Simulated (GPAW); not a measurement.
# A Mn chain with a Ge atom on top of one atom: transmission at several levels, part 2 of 2

How well does a Mn chain with a Ge atom on top of one atom conduct at low bias, and how far do basis and functional move the answer?

GPAW 26.7.0; GPAW LCAO, PAW setups; Landauer transmission from Green's functions with principal layers (ASE), zero bias.

So far, conductance (G₀): step 2 (double-zeta polarised basis, PBE, GPAW) 1.36; step 3 (basis szp(dzp), PBE, GPAW) 1.22; step 4 (basis sz(dzp), PBE, GPAW) 1.11; step 5 (RPBE) 1.24.

**8. Functional LDA: xc = "LDA"**

The functional moves levels against the Fermi level.

This step: GPAW LCAO, PAW setups; Landauer transmission from Green's functions with principal layers (ASE), zero bias (GPAW 26.7.0).

run.py

```python
import json
import numpy as np
from ase import Atoms
from ase.transport.calculators import TransportCalculator
from gpaw import GPAW, FermiDirac
from gpaw.lcao.tools import get_lcao_hamiltonian
from scipy.linalg import eigh

# The junction with lead layers at both ends, along the third cell vector
device = Atoms(
    ['Mn', 'Mn', 'Mn', 'Mn', 'Mn', 'Mn', 'Mn', 'Ge', 'Mn', 'Mn', 'Mn', 'Mn', 'Mn', 'Mn'],
    positions=[
        [4.50000, 4.50000, 1.25000],
        [4.50000, 4.50000, 3.75000],
        [4.50000, 4.50000, 6.25000],
        [4.50000, 4.50000, 8.75000],
        [4.50000, 4.50000, 11.25000],
        [4.50000, 4.50000, 13.75000],
        [4.50000, 4.50000, 16.25000],
        [6.78360, 4.50000, 16.25000],
        [4.50000, 4.50000, 18.75000],
        [4.50000, 4.50000, 21.25000],
        [4.50000, 4.50000, 23.75000],
        [4.50000, 4.50000, 26.25000],
        [4.50000, 4.50000, 28.75000],
        [4.50000, 4.50000, 31.25000]],
    cell=[[9.0, 0.0, 0.0], [0.0, 9.0, 0.0], [0.0, 0.0, 32.5]],
    pbc=True,
    magmoms=[4.0, 4.0, 4.0, 4.0, 4.0, 4.0, 4.0, 0.0, 4.0, 4.0, 4.0, 4.0, 4.0, 4.0])

# One principal layer of the lead: the first 4 atoms of the device
lead = Atoms(
    ['Mn', 'Mn', 'Mn', 'Mn'],
    positions=[
        [4.50000, 4.50000, 1.25000],
        [4.50000, 4.50000, 3.75000],
        [4.50000, 4.50000, 6.25000],
        [4.50000, 4.50000, 8.75000]],
    cell=[[9.0, 0.0, 0.0], [0.0, 9.0, 0.0], [0.0, 0.0, 10.0]],
    pbc=True,
    magmoms=[4.0, 4.0, 4.0, 4.0])

settings = dict(mode='lcao', basis='dzp', xc='LDA', h=0.18,
                occupations=FermiDirac(0.1), maxiter=250,
                mixer=dict(beta=0.05, nmaxold=8, weight=100.0),
                convergence=dict(density=0.0001))
energies = np.arange(-2, 2 + 1e-9, 0.05)
eta = 0.0001
n1, n2 = 1, 1
# k and -k transmit alike, so half of the mesh across the current serves
mesh = [(i, j) for i in range(n1) for j in range(n2) if (i, j) <= (-i % n1, -j % n2)]
weights = np.array([1 if (i, j) == (-i % n1, -j % n2) else 2 for i, j in mesh]) / (n1 * n2)

# [... helper functions left out ...]
fermi_lead = ground_state(lead, (1, 1, 11), 'lead.txt')
fermi_device = ground_state(device, (1, 1, 3), 'device.txt')
# [... loop over the mesh left out, but for ...]
        # Shift the lead onto the potential of the device's first layer
        shift = ((H[:, 0, 0] - H0[:, 0, 0]) / S0[0, 0]).real.mean()
# [...]
kT = 8.617333e-5 * 500
bias = [0.1, 0.2, 0.5, 1.0, 1.5, 2.0]
# [... integrals and printing left out ...]
```

The run is started by

```
> OMP_NUM_THREADS=1 OPENBLAS_NUM_THREADS=1 python run.py
```

Run time: 5.9 min. Hardware: 1 thread of Arm Neoverse V1, shared host; peak memory 2.2 GiB.

This step gave:

```
conductance                                    : 1.358 G₀
largest coupling past the next principal layer : 1.47e-7 eV
largest misfit of the first principal layer    : 0.03093 eV
shift that aligns the lead                     : 0.002334 eV
transmission at the Fermi level, spin up       : 0.9015
transmission at the Fermi level, spin down     : 1.930
```

Each spin. The transmission, zone mean by energy, zero at the Fermi level:

```
energy (eV)  T, spin up  T, spin down
     -2.000        2.53         0.764
     -1.800        2.62         0.761
     -1.700        2.63         0.742
     -1.600        2.59         0.710
     -1.400        1.83         0.582
     -1.200       0.989         0.323
     -1.000       0.967        0.0502
     -0.800       0.961             0
     -0.600       0.954         0.123
     -0.400       0.943         0.795
     -0.200       0.928         0.959
      0.000       0.902          1.93
      0.200       0.858          2.13
      0.400       0.779          2.31
      0.600       0.639          2.50
      0.800        1.48          2.78
      0.850        1.49          2.88
      1.000        1.40          3.08
      1.200        1.28          3.26
      1.400        1.18          3.57
      1.600        1.04          1.86
      1.800       0.863         0.875
      2.000        1.04        0.0350
```

Not self-consistent under bias; the bias window is split evenly. Table of current through one cell, from the zero-bias transmission by bias:

```
bias (V)  current through one cell, from the zero-bias transmission (μA)
   0.100                                                            10.5
   0.200                                                            20.7
   0.500                                                            49.6
   1.000                                                            95.9
   1.500                                                             141
   2.000                                                             192
```

Table of transmission of the three most open eigenchannels by energy, zero at the Fermi level:

```
energy (eV)  channel 1 up  channel 2 up  channel 3 up  channel 1 down  channel 2 down  channel 3 down
    -2.0000         0.900         0.861         0.579           0.764         4.4e-10         3.5e-10
    -1.7500         0.888         0.846         0.682           0.753         4.3e-10         3.4e-10
    -1.5000         0.899         0.697         0.612           0.659         4.3e-10         3.3e-10
    -1.2500         0.944        1.8e-8        5.2e-9           0.400         4.2e-10         3.3e-10
    -1.0000         0.967       4.0e-10       2.9e-10          0.0502         4.2e-10         3.4e-10
    -0.7500         0.960       3.9e-10       2.8e-10          2.8e-4          1.2e-9         4.0e-10
    -0.5000         0.949       3.8e-10       2.7e-10           0.491         3.8e-10         2.5e-10
    -0.2500         0.932       3.8e-10       2.6e-10           0.943         3.2e-10               0
     0.0000         0.902       3.7e-10       2.4e-10           0.988           0.847          0.0947
     0.2500         0.842       3.7e-10       2.3e-10           0.993           0.969           0.163
     0.5000         0.717       3.6e-10       3.6e-10           0.997           0.993           0.288
     0.7500         0.857         0.438         0.127           0.998           0.996           0.550
     1.0000         0.990         0.218         0.189           0.997           0.956           0.909
     1.2500         0.950         0.188         0.113           0.996           0.981           0.920
     1.5000         0.898         0.159        0.0644           0.992           0.821         4.3e-10
     1.7500         0.570         0.110        1.7e-7           0.970          2.2e-8         5.8e-10
     2.0000         0.990        0.0497       3.2e-10          0.0350         3.9e-10         9.8e-11
```

Site moment by atom:

```
atom  site moment (μB)
 Mn1              3.99
 Mn2              3.99
 Mn3              3.99
 Mn4              3.99
 Mn5              4.01
 Mn6              4.03
 Mn7              3.25
 Ge8             -0.24
 Mn9              4.03
Mn10              4.01
Mn11              3.99
Mn12              3.99
Mn13              3.99
Mn14              3.99
```

The conductance equals that of the dzp run to 0.2 %.

**9. K-points along the lead 2**

The lead's own mesh along the current sets its density and potential; where the lead is aligned to the junction's end layer, a rigid shift drops out.

Edit run.py of step 8 so:

```diff
@@ -42,3 +42,3 @@
 
-settings = dict(mode='lcao', basis='dzp', xc='LDA', h=0.18,
+settings = dict(mode='lcao', basis='dzp', xc='PBE', h=0.18,
                 occupations=FermiDirac(0.1), maxiter=250,
@@ -54,3 +54,3 @@
 # [... helper functions left out ...]
-fermi_lead = ground_state(lead, (1, 1, 11), 'lead.txt')
+fermi_lead = ground_state(lead, (1, 1, 2), 'lead.txt')
 fermi_device = ground_state(device, (1, 1, 3), 'device.txt')
```

Wall time 7.1 min (1 thread); peak memory 2.2 GiB.

The run finished with changed settings (lead_nz = 2); it serves as a test.

The two runs compared:

```
                                           quantity  this run  sound run  difference
                                   conductance (G₀)    1.0284     1.3567      -0.328
largest coupling past the next principal layer (eV)  2.504e-7   2.530e-7     -2.6e-9
   largest misfit of the first principal layer (eV)   0.26997   0.034484       0.235
                    shift that aligns the lead (eV)  0.086427  0.0027528      0.0837
           transmission at the Fermi level, spin up   0.88915    0.89048    -0.00133
         transmission at the Fermi level, spin down    1.3933     1.6815      -0.288
```

The two runs differ clearly in the largest misfit of the first principal layer: 0.270 eV against 0.0345 eV.

**10. What came out**

```json
{
 "conductance": "1.36 G₀",
 "transmission at the Fermi level, mean of the spins": "1.29"
}
```

In the dzp basis the junction conducts 1.36 G₀ at 500 K, with T = 1.29 as the mean of the two spins at the Fermi level; the szp basis reaches that conductance within 10 %. The current is spin polarised: -31 % at the Fermi level, counted as (up - down)/(up + down). Measured against the first run (dzp), the nearest curve is that of dzp-RPBE (r.m.s. 0.33) and the farthest that of szp (0.92). Over the compared runs wall time goes from 204 s (sz) to 476 s (dzp-RPBE), on a shared host. The geometry was built from estimated bond lengths and not relaxed, so the numbers describe this model structure. The moments started parallel, and no other order was tried; chains of Cr or Mn atoms, among others, may prefer antiparallel neighbours. An evenly spaced straight chain is an idealisation: free chains tend to dimerise, zigzag or, where a band edge lies near the Fermi level, turn magnetic. The currents use the zero-bias T(E) throughout, which holds only while the bias is small against the distance to the nearest feature. One magnetic start was tried; another order may lie lower. Within about eight thermal energies of the Fermi level ln T(E) bends sharply from one computed energy to the next, or the lead's channel count changes, so the thermal averages, above all the thermopower, rest on an interpolation that may be rough.

[Logs are printed without paths, hosts, clocks, repeated set-up lines and the standing remarks that a program may print on its own settings, such as how far it seeks lower states.]

[Hosts, paths, dates, database ids (printed as entryN), source tags and the programs' standing remarks are cut or masked in the printed files.]
